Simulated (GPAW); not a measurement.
Computed results, one entry a study.

## Work function of 1T-NiSe2 monolayer at several levels

The cell holds 3 atoms: 2 Se and 1 Ni. Its edges and angles: a = 3.539 Å, b = 3.539 Å, c = 20.495 Å, α = 90.0°, β = 90.0°, γ = 120.0°. Vacuum lies along c.

```xyz
3
Lattice="3.5395 0.0000 0.0000 -1.7697 3.0653 0.0000 0.0000 0.0000 20.4954" Properties=species:S:1:pos:R:3
Se    1.7697    1.0218    9.0000
Ni    0.0000    0.0000   10.2477
Se    0.0000    2.0435   11.4954
```

| Item | Value |
| --- | --- |
| method | GPAW, PAW setups; slab in vacuum (and 2 further levels or steps) |
| program | GPAW 26.7.0 |
| settings of one run | mode pw, cutoff 400 eV, PBE, k mesh (9, 9), fermi-dirac smearing, smearing width 0.05 eV, nbands 160, dipole on, probe 6.8 Å, vac 9 Å |
| cost | 10 runs, 9.2 min in all on 1 thread of Arm Neoverse V2, shared host (the runs of this entry) |
| notes | This run has no spin polarisation, although Ni can carry a moment. The runs had no spin polarisation, so a magnetic state, which thin layers of d-metal atoms can have, wasn’t tested. The layer’s cell and atoms come from the relaxation; spin-orbit coupling and temperature are left out. |
| work function, upper and lower face | 4.977 and 4.970 eV |
| dipole along the normal | -2.4e-4 e Å, near the numerical noise |

With plane waves and PBE the work function is 4.98 eV on the upper face and 4.97 eV on the lower. Over the sound runs of the table the upper face's work function spans 4.872 (revPBE) to 5.393 eV (vdW-DF2).

[Logs are printed without paths, hosts, clocks, repeated set-up lines and the standing remarks that a program may print on its own settings, such as how far it seeks lower states.]

[Hosts, paths, dates, database ids (printed as entryN), source tags and the programs' standing remarks are cut or masked in the printed files.]
